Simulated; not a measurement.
# TlBi (model cell, started as rocksalt type): phonon inputs changed

Wanted: the effect of changed and faulty phonon settings on TlBi (model cell, started as rocksalt type).

Program: an electronic-structure code. Level of theory: DFT PBEsol, scalar-relativistic, plane waves, norm-conserving pseudopotentials. Results are calculated unless marked as measured.

The structure was built from a prototype and need not be the compound's stable phase.

### 1. The starting structure

The structure is cubic, space group Fm-3m (No. 225). Conventional cell: a = 6.301 Å, b = 6.301 Å, c = 6.301 Å, α = 90.00°, β = 90.00°, γ = 90.00°. Tl has 6 Bi at 3.15 Å nearest. Nearest to Bi lie 6 Tl at 3.15 Å. Farther neighbours are not listed.

### 2. Linear response at the zone centre

The cell comes from relaxations at this level that are not shown. The zone centre is the only wavevector solved here; it holds the modes that light can see, as far as symmetry allows. No field response is asked, since the mesh shows no gap.

input.yaml reads:

```yaml
crystal:
  lattice:
    - [0.0, 3.1503913009, 3.1503913009]
    - [3.1503913009, 0.0, 3.1503913009]
    - [3.1503913009, 3.1503913009, 0.0]
  atoms:
    - { symbol: Tl, position: [0.0, 0.0, 0.0] }
    - { symbol: Bi, position: [0.5, 0.5, 0.5] }
kpoints:
  mp_grid: { grid: [12, 12, 12] }
hamiltonian:
  xc: pbesol
  pseudopotentials: { kind: nc }
scf:
  occupations: { method: methfessel_paxton, width: 0.15 }
output:
  eigenvalues: true
phonons:
  method: dfpt
```

Started as:

```
$ dft run input.yaml --threads 4 --pin off --max-ram 7168MiB --backend cpu --events-out ev --progress --plain --runs-dir out
```

Numbers of over 12 decimals in the logs are rounded to 6 here.

The log of the run:

```text
Engine: dft, aarch64-unknown-linux-gnu
Pseudopotentials: kind: nc
Pseudopotential: Tl, nc, valence charge 13, recommended cutoff 843.552974 eV (normal), Tl.nc.paw (PseudoDojo's, or run here from an input of PseudoDojo's: the run reads no file of this project's for it)
Pseudopotential: Bi, nc, valence charge 15, recommended cutoff 897.975746 eV (normal), Bi.nc.paw (PseudoDojo's, or run here from an input of PseudoDojo's: the run reads no file of this project's for it)
Functional definition: PBEsol
  exchange = pbesol_x
  correlation = pbesol_c
Crystal: 2 atoms, lattice volume = 62.535 Å³
Basis set: ecut = 897.975746 eV, 3839 PW (Γ), exchange–correlation on 90×90×90 points (8 copies of the dense FFT grid, shifted against one another)
Bands: 18, of which v1, the nominal top of the filled ones, is band 14 counted from 1 (13 counted from 0)
Symmetry: 48 space group operations
k-points: 163 of 1728 (irreducible under 8 space group operations, time reversal used)
Non-local potential: Tl, projectors of the file, l = 0: 2, l = 1: 2, l = 2: 2
Non-local potential: Bi, projectors of the file, l = 0: 2, l = 1: 2, l = 2: 2, l = 3: 2
Initial density: superposition of atomic densities (chi_scale 0.1, normalization cell, long waves kept (reshape's long-wave potential 0.00 eV rms))
Initial wavefunctions: pseudopotential atomic-orbital guess
Functional: x = pbesol(κ = 0.804, μ = 0.123457), c = pbesol(β = 0.046)
SCF iter   1: F=—  HF=-3873.895136 eV  |F-HF|=—  |Δ(HF+E_count)|=         —  Δρ=1.79e-2  dr2=3.87e-1  ethr=3.10e-3  ⟨swp⟩=5.5  Hψ=13855  notcnv=0
preconditioner: auto → Kerker (q_TF=auto, 2.386 Å⁻¹)  [metal: Δε(μ)=0.042 eV  Ē_g=17.189 eV  σ=0.150 eV  W_gap=0.23  n_scr=14 (ndim 8)  ℏωp=24.8 eV  f_vac=0.000  D(μ)=2.13/eV (n_scr^D=14)]
SCF iter   2: F=—  HF=-3873.799002 eV  |F-HF|=—  |Δ(HF+E_count)|=   9.61e-2  S|Δr|=    0.00e0  Δρ=1.06e-2  dr2=1.41e-1  ethr=1.38e-3  ⟨swp⟩=1.1  Hψ=4257  notcnv=0
SCF iter   3: F=—  HF=-3873.749710 eV  |F-HF|=—  |Δ(HF+E_count)|=   4.93e-2  S|Δr|=    0.00e0  Δρ=2.15e-3  dr2=1.23e-3  ethr=5.05e-4  ⟨swp⟩=2.0  Hψ=5852  notcnv=0
SCF iter   4: F=—  HF=-3873.749555 eV  |F-HF|=—  |Δ(HF+E_count)|=   1.55e-4  S|Δr|=    0.00e0  Δρ=1.06e-3  dr2=3.56e-4  ethr=4.41e-6  ⟨swp⟩=2.3  Hψ=5208  notcnv=0
SCF iter   5: F=—  HF=-3873.749404 eV  |F-HF|=—  |Δ(HF+E_count)|=   1.51e-4  S|Δr|=    0.00e0  Δρ=2.43e-4  dr2=1.77e-5  ethr=1.27e-6  ⟨swp⟩=2.0  Hψ=4994  notcnv=0
SCF iter   6: F=—  HF=-3873.749394 eV  |F-HF|=—  |Δ(HF+E_count)|=   9.76e-6  S|Δr|=    0.00e0  Δρ=3.47e-5  dr2=7.23e-7  ethr=6.31e-8  ⟨swp⟩=2.1  Hψ=4886  notcnv=0
SCF iter   7: F=—  HF=-3873.749482 eV  |F-HF|=—  |Δ(HF+E_count)|=   8.72e-5  S|Δr|=    0.00e0  Δρ=8.09e-6  dr2=5.57e-8  ethr=2.58e-9  ⟨swp⟩=2.0  Hψ=5234  notcnv=0  defer=2
SCF iter   8: F=—  HF=-3873.749482 eV  |F-HF|=—  |Δ(HF+E_count)|=   1.14e-8  S|Δr|=    0.00e0  Δρ=1.35e-6  dr2=1.55e-9  ethr=1.99e-10  ⟨swp⟩=2.0  Hψ=3732  notcnv=0  defer=2
SCF iter   9: F=—  HF=-3873.749482 eV  |F-HF|=—  |Δ(HF+E_count)|=  2.02e-10  S|Δr|=    0.00e0  Δρ=3.19e-7  dr2=4.60e-11  ethr=5.53e-12  ⟨swp⟩=2.2  Hψ=4959  notcnv=0  defer=2
SCF iter  10: F=-3873.749482 eV  HF=-3873.749482 eV  |F-HF|=9.09e-13  |Δ(HF+E_count)|=  1.59e-11  S|Δr|=    0.00e0  Δρ=5.92e-8  dr2=1.27e-12  ethr=1.00e-12  ⟨swp⟩=7.5  Hψ=15307  notcnv=0
SCF 1 converged in 10 iterations: F = -3873.749482 eV  dr2 = 1.27e-12
DFPT response loops at Γ: preconditioner auto → Kerker (q_TF=auto, 2.386 Å⁻¹) (partly filled bands, converged f_vac=0.000); β = 1.00, the filter's whole step (`scf.mixing.beta` (0.50) is not read by the response loops under this deck's `scf.mixing.preconditioner`; to damp them name `kerker` or `kerker_dos`, under which they read `scf.mixing.beta`, and type it under 1.00, their step now; both keys bind the ground state too); Broyden in place of MSR1
SCF converged after 10 iterations
Stability not checked: this state was not tested for a lower state beside it, because cold or Methfessel-Paxton smearing, or corrected tetrahedra, fill the levels in a way that the test cannot read (fill_not_monotonic; see scf.lower_state_search)
Free energy (F): -3873.749482 eV
Harris-Foulkes:  -3873.749482 eV  (|F-HF|=9.09e-13)
Internal energy: -3873.746966 eV  (E = F + TS)
E sigma→0 (E₀):  -3873.748853 eV
Entropy (-TS):   -0.002515 eV (-1.258 meV/atom)
Fermi energy:    10.267395 eV
--- Per-component energies (eV) ---
  E_band       = -93.124057
  E_kinetic    = 1915.295341
  E_local      = -2199.121242  (includes V_loc(G=0)·N_el)
  E_nonlocal   = -702.155960
  E_hartree    = 757.254165
  E_xc         = -1095.191394
  E_vxc        = -621.650514  (∫ρ·V_xc dr)
  E_ewald      = -2549.827877
  E_smearing   = -0.002515  (= −TS)
  E_closure    = 0.000000  (closes the sum)
  Σ components = -3873.749482   (vs F -3873.749482, Δ=0.00e0)
--- Band table (eV; the first three rows and the last of 163) ---
  k-point 0: bands = [... 10 lower, -1.1036, 7.0225, 10.2442, 10.2442, 10.2442, 15.9915, 15.9915, 15.9915]
  k-point 1: bands = [... 10 lower, -1.1011, 6.6514, 10.2713, 10.2713, 10.5050, 15.4474, 15.6773, 15.6773]
  k-point 2: bands = [... 10 lower, -1.0930, 5.8207, 10.3536, 10.3536, 10.9917, 14.5328, 14.9954, 14.9954]
  k-point 162: bands = [... 10 lower, 0.6329, 4.1678, 6.9304, 6.9304, 11.9023, 13.3061, 16.7068, 16.7068]
--- Phonons (Γ-DFPT): 2 representative perturbations + reference, on 163 of 1728 k-points (Σ response iterations 6) ---
  k mesh reduced under 8 symmetry operations, with k and −k counted as one. Each operation leaves every solved perturbation unchanged. A smaller set is not used because it would not reduce the number of displacements times k-points to solve
  ASR residual: 1.234e-4 → 0.000e0 eV/Å²; symmetrization residual: 4.638e-5 eV/Å²
  ASR residual per site (eV/Å²): 5.11e-5 1.23e-4
  Γ frequencies (cm⁻¹): 0.00 0.00 0.00 82.10 82.10 82.10
  non-analytic LO–TO correction: not included (Born effective charges unavailable; polar crystals: no LO–TO splitting at Γ)
```

Run time: 30 s. Hardware: 4 threads of Arm Neoverse V2, shared host; peak memory 1.8 GiB.

Numbers from this step:

```yaml
volume_per_atom: 31.27 Å³
gap_on_the_k_mesh: 0 eV
sum_rule_residual_before_enforcement: 1.23e-4 eV/Å²
point_group: m-3m
highest_optical_mode_at_the_zone_centre_no_lo_to_term: 82.1 cm⁻¹
lowest_optical_zone_centre_mode: 82.1 cm⁻¹
```

Patterns of degenerate modes are one choice out of their space. Modes at Γ, with each element's share of the kinetic energy:

| mode | frequency (cm⁻¹) | symmetry | Tl % | Bi % |
| --- | --- | --- | --- | --- |
| 1 | 0.0 | acoustic | 49 | 51 |
| 2 | 0.0 | acoustic | 49 | 51 |
| 3 | 0.0 | acoustic | 49 | 51 |
| 4 | 82.1 | T1u | 51 | 49 |
| 5 | 82.1 | T1u | 51 | 49 |
| 6 | 82.1 | T1u | 51 | 49 |

Displacements in mode 4 (82.1 cm⁻¹), the largest set to 1:
```
Tl1  0.00  0.08  1.00
Bi2  0.00 -0.08 -0.98
```

Before it was imposed, the acoustic sum rule was missed by 1.2e-4 eV/Å². Small misses are needed for a sound result but don't prove that mesh and cutoff are converged. The lowest optical mode is real, 82.1 cm⁻¹.

### 3. Test: one atom moved

The change under test: one atom moved. Away from rest the second derivatives are not those of a minimum. Against the base run the input also has a cap on SCF iterations.

input.yaml, the sections that differ from step 2:

```yaml
crystal:
  lattice:
    - [0.0, 3.1503913009, 3.1503913009]
    - [3.1503913009, 0.0, 3.1503913009]
    - [3.1503913009, 3.1503913009, 0.0]
  atoms:
    - { symbol: Tl, position: [-0.0126968355, 0.0126968355, 0.0126968355] }
    - { symbol: Bi, position: [0.5, 0.5, 0.5] }
scf:
  occupations: { method: methfessel_paxton, width: 0.15 }
  max_iter: 100
# kpoints, hamiltonian, output, phonons: as in step 2
```

The log of the run:

```text
zone centre: on kpoints.mp_grid the ground state, and the responses unless they are solved on pairs of k-points, stand on 280 of the mesh's 1728 k-points, reduced under 4 symmetry operations, with k and −k counted as one. Each operation leaves every solved displacement unchanged or reverses it
[...]
Crystal: 2 atoms, lattice volume = 62.535 Å³
Basis set: ecut = 897.975746 eV, 3839 PW (Γ), exchange–correlation on 90×90×90 points (8 copies of the dense FFT grid, shifted against one another)
Bands: 18, of which v1, the nominal top of the filled ones, is band 14 counted from 1 (13 counted from 0)
Symmetry: 8 space group operations
k-points: 280 of 1728 (irreducible under 4 space group operations, time reversal used)
[...]
SCF iter   1: F=—  HF=-3873.885980 eV  |F-HF|=—  |Δ(HF+E_count)|=         —  Δρ=1.79e-2  dr2=3.84e-1  ethr=3.10e-3  ⟨swp⟩=5.5  Hψ=23866  notcnv=0
[...]
SCF iter  11: F=-3873.741236 eV  HF=-3873.741236 eV  |F-HF|=4.55e-13  |Δ(HF+E_count)|=  4.55e-13  S|Δr|=    0.00e0  Δρ=3.87e-8  dr2=5.76e-13  ethr=1.00e-12  ⟨swp⟩=6.8  Hψ=25134  notcnv=0
SCF 1 converged in 11 iterations: F = -3873.741236 eV  dr2 = 5.76e-13
[...]
SCF converged after 11 iterations
[...]
Free energy (F): -3873.741236 eV
[...]
Internal energy: -3873.739088 eV  (E = F + TS)
E sigma→0 (E₀):  -3873.740699 eV
Entropy (-TS):   -0.002147 eV (-1.074 meV/atom)
Fermi energy:    10.266320 eV
[...]
--- Band table (eV; the first three rows and the last of 280) ---
  k-point 0: bands = [... 10 lower, -1.1067, 7.0256, 10.2412, 10.2514, 10.2514, 15.9511, 15.9511, 16.0066]
  k-point 1: bands = [... 10 lower, -1.1047, 6.6546, 10.2704, 10.2780, 10.5083, 15.4280, 15.6507, 15.6894]
  k-point 2: bands = [... 10 lower, -1.0968, 5.8240, 10.3502, 10.3587, 10.9924, 14.5273, 14.9825, 15.0104]
  k-point 279: bands = [... 10 lower, 0.7041, 5.1909, 6.0028, 8.2326, 8.2328, 14.0074, 18.2236, 18.2338]
[...]
ASR residual: 1.312e-4 → 0.000e0 eV/Å²; symmetrization residual: 4.248e-5 eV/Å²
  ASR residual per site (eV/Å²): 3.65e-5 1.31e-4
  Γ frequencies (cm⁻¹): 0.00 0.00 0.00 81.06 81.06 83.74
[...]
```

Wall time 90 s (4 threads); peak memory 2.8 GiB.

The run finished. A setting was moved off its sound value on purpose, so it serves as a test and not as the result.

The fault put into the input: an atom off its rest position.

### 4. Test: Fermi-Dirac smearing 0.25 eV

The change under test: Fermi-Dirac smearing 0.25 eV. Smearing changes how the states near the Fermi level or the gap screen a displacement. Against the base run the input also has a 2×2×2 q mesh.

input.yaml reads:

```yaml
crystal:
  lattice:
    - [0.0, 3.1503913009, 3.1503913009]
    - [3.1503913009, 0.0, 3.1503913009]
    - [3.1503913009, 3.1503913009, 0.0]
  atoms:
    - { symbol: Tl, position: [0.0, 0.0, 0.0] }
    - { symbol: Bi, position: [0.5, 0.5, 0.5] }
kpoints:
  mp_grid: { grid: [12, 12, 12] }
hamiltonian:
  xc: pbesol
  pseudopotentials: { kind: nc }
scf:
  occupations: { method: fermi_dirac, width: 0.25 }
output:
  eigenvalues: true
phonons:
  method: dfpt
  qmesh: [2, 2, 2]
  temperatures: { t_max: 1000, t_step: 50 }
  qpath:
    path:
      - [[0.0, 0.0, 0.0], [0.5, 0.0, 0.5], [0.625, 0.25, 0.625]]
      - [[0.375, 0.375, 0.75], [0.0, 0.0, 0.0], [0.5, 0.5, 0.5], [0.5, 0.25, 0.75], [0.5, 0.0, 0.5]]
    npoints: 10
```

The log of the run:

```text
band count auto-derived: 19 (N_el = 28.0; filled up to band 14; 18 by the electrons, moments and atoms)
Engine: dft, aarch64-unknown-linux-gnu
Pseudopotentials: kind: nc
Pseudopotential: Tl, nc, valence charge 13, recommended cutoff 843.552974 eV (normal), Tl.nc.paw (PseudoDojo's, or run here from an input of PseudoDojo's: the run reads no file of this project's for it)
Pseudopotential: Bi, nc, valence charge 15, recommended cutoff 897.975746 eV (normal), Bi.nc.paw (PseudoDojo's, or run here from an input of PseudoDojo's: the run reads no file of this project's for it)
Functional definition: PBEsol
  exchange = pbesol_x
  correlation = pbesol_c
Crystal: 2 atoms, lattice volume = 62.535 Å³
Basis set: ecut = 897.975746 eV, 3839 PW (Γ), exchange–correlation on 90×90×90 points (8 copies of the dense FFT grid, shifted against one another)
Bands: 19, of which v1, the nominal top of the filled ones, is band 14 counted from 1 (13 counted from 0)
Symmetry: 48 space group operations
k-points: 72 of 1728
Non-local potential: Tl, projectors of the file, l = 0: 2, l = 1: 2, l = 2: 2
Non-local potential: Bi, projectors of the file, l = 0: 2, l = 1: 2, l = 2: 2, l = 3: 2
Initial density: superposition of atomic densities (chi_scale 0.1, normalization cell, long waves kept (reshape's long-wave potential 0.00 eV rms))
Initial wavefunctions: pseudopotential atomic-orbital guess
Functional: x = pbesol(κ = 0.804, μ = 0.123457), c = pbesol(β = 0.046)
SCF iter   1: F=—  HF=-3874.035241 eV  |F-HF|=—  |Δ(HF+E_count)|=         —  Δρ=1.78e-2  dr2=3.85e-1  ethr=3.10e-3  ⟨swp⟩=5.4  Hψ=6331  notcnv=0
preconditioner: auto → Kerker (q_TF=auto, 2.386 Å⁻¹)  [metal: Δε(μ)=0.042 eV  Ē_g=17.896 eV  σ=0.250 eV  W_gap=0.04  n_scr=14 (ndim 8)  ℏωp=24.8 eV  f_vac=0.000  D(μ)=1.27/eV (n_scr^D=8)]
SCF iter   2: F=—  HF=-3873.939085 eV  |F-HF|=—  |Δ(HF+E_count)|=   9.62e-2  Δρ=1.06e-2  dr2=1.42e-1  ethr=1.37e-3  ⟨swp⟩=1.0  Hψ=1944  notcnv=0
SCF iter   3: F=—  HF=-3873.888998 eV  |F-HF|=—  |Δ(HF+E_count)|=   5.01e-2  Δρ=2.11e-3  dr2=1.22e-3  ethr=5.06e-4  ⟨swp⟩=2.0  Hψ=2391  notcnv=0
SCF iter   4: F=—  HF=-3873.888801 eV  |F-HF|=—  |Δ(HF+E_count)|=   1.97e-4  Δρ=9.72e-4  dr2=2.97e-4  ethr=4.35e-6  ⟨swp⟩=2.3  Hψ=2482  notcnv=0
SCF iter   5: F=—  HF=-3873.888675 eV  |F-HF|=—  |Δ(HF+E_count)|=   1.25e-4  Δρ=2.00e-4  dr2=1.27e-5  ethr=1.06e-6  ⟨swp⟩=2.0  Hψ=2240  notcnv=0
SCF iter   6: F=—  HF=-3873.888670 eV  |F-HF|=—  |Δ(HF+E_count)|=   5.67e-6  Δρ=2.87e-5  dr2=5.63e-7  ethr=4.53e-8  ⟨swp⟩=2.0  Hψ=2364  notcnv=0
SCF iter   7: F=—  HF=-3873.888753 eV  |F-HF|=—  |Δ(HF+E_count)|=   8.37e-5  Δρ=8.32e-6  dr2=5.88e-8  ethr=2.01e-9  ⟨swp⟩=2.1  Hψ=2437  notcnv=0
SCF iter   8: F=—  HF=-3873.888753 eV  |F-HF|=—  |Δ(HF+E_count)|=   1.65e-8  Δρ=1.31e-6  dr2=1.27e-9  ethr=2.10e-10  ⟨swp⟩=2.1  Hψ=1831  notcnv=0
SCF iter   9: F=—  HF=-3873.888753 eV  |F-HF|=—  |Δ(HF+E_count)|=  2.12e-10  Δρ=2.96e-7  dr2=3.00e-11  ethr=4.55e-12  ⟨swp⟩=2.1  Hψ=2425  notcnv=0
SCF iter  10: F=-3873.888753 eV  HF=-3873.888753 eV  |F-HF|=4.55e-13  |Δ(HF+E_count)|=  5.46e-12  Δρ=4.21e-8  dr2=7.65e-13  ethr=1.00e-12  ⟨swp⟩=8.2  Hψ=8107  notcnv=0
the search or the solves at the SCF's close seem to have found levels that the self-consistency loop had missed (the run counts 1). By its estimate they hold under 1e-12 electrons; where the run keeps them, the occupations were computed again with them
SCF 1 converged in 10 iterations: F = -3873.888753 eV  dr2 = 7.65e-13
[...]
eigensolver tolerance schedule: the retry pair's looser diagonalisation over-reported the residual by 121142.78 of it (diagonalisation noise at an unbounded share of the residual, at the tolerance the schedule requests for it); recorded, not acted on — ethr = c·dr2/N_el stays at c = 1.0e-1
[...]
SCF 2 converged in 3 iterations: F = -3873.888753 eV  dr2 = 9.52e-12
phonons: the bands overlap, so this run is a metal and interpolates without the dipole-dipole term. If the crystal is really an insulator or semiconductor, its LO-TO splitting is missing
NSCF: frozen V_eff on 72 k-points
WARN: eigensolver did not converge in 17 slots of this pass, the one above among them; of largest residual over every band (k=33): 1 band(s) unlocked (lowest unlocked band 18, counted from 0; max residual 4.22e-3 eV among the unlocked bands, 4.22e-3 eV over every band); of lowest unlocked band (k=0): band 18
NSCF: frozen V_eff on 163 k-points
DFPT response loops at q = (0, 0, 0) (fractional): preconditioner auto → Kerker (q_TF=auto, 2.386 Å⁻¹) (partly filled bands, converged f_vac=0.000); β = 1.00, the filter's whole step (`scf.mixing.beta` (0.50) is not read by the response loops under this deck's `scf.mixing.preconditioner`; to damp them name `kerker` or `kerker_dos`, under which they read `scf.mixing.beta`, and type it under 1.00, their step now; both keys bind the ground state too); Broyden in place of MSR1
NSCF: frozen V_eff on 952 k-points
DFPT response loops at q = (0, 0, -0.5) (fractional): mixed as the last ones told, above
NSCF: frozen V_eff on 560 k-points
DFPT response loops at q = (0, -0.5, -0.5) (fractional): mixed as the last ones told, above
```

It took 93 s on 4 threads; peak memory 3.1 GiB.

The run was cut off at the time limit after its SCF cycle had converged; no result of it is taken.

### 5. Summary of results

```json
{"highest optical mode at the zone centre (no LO-TO term), base": "82.1 cm⁻¹", "lowest optical zone-centre mode, base": "82.1 cm⁻¹"}
```

In words: With one atom moved the modes at Γ move by up to 1.6 cm⁻¹, and the result is not to be trusted. With Fermi-Dirac smearing 0.25 eV the run was stopped at its time limit after 93 s, which says nothing on the setting. With no gap, or one that is small against the smearing, the frequencies hang on the k mesh and the smearing, most of all near Kohn anomalies. Spin-orbit coupling is left out, which can matter for the heavy elements here. The starting cell was built on a prototype and not taken from a measurement, so the phase need not exist. These are harmonic frequencies at zero temperature: anharmonic shifts, linewidths and thermal expansion are left out.

[Logs are printed without paths, hosts, clocks, repeated set-up lines and the standing remarks that a program may print on its own settings, such as how far it seeks lower states.]

[Hosts, paths, dates, database ids (printed as entryN), source tags and the programs' standing remarks are cut or masked in the printed files.]
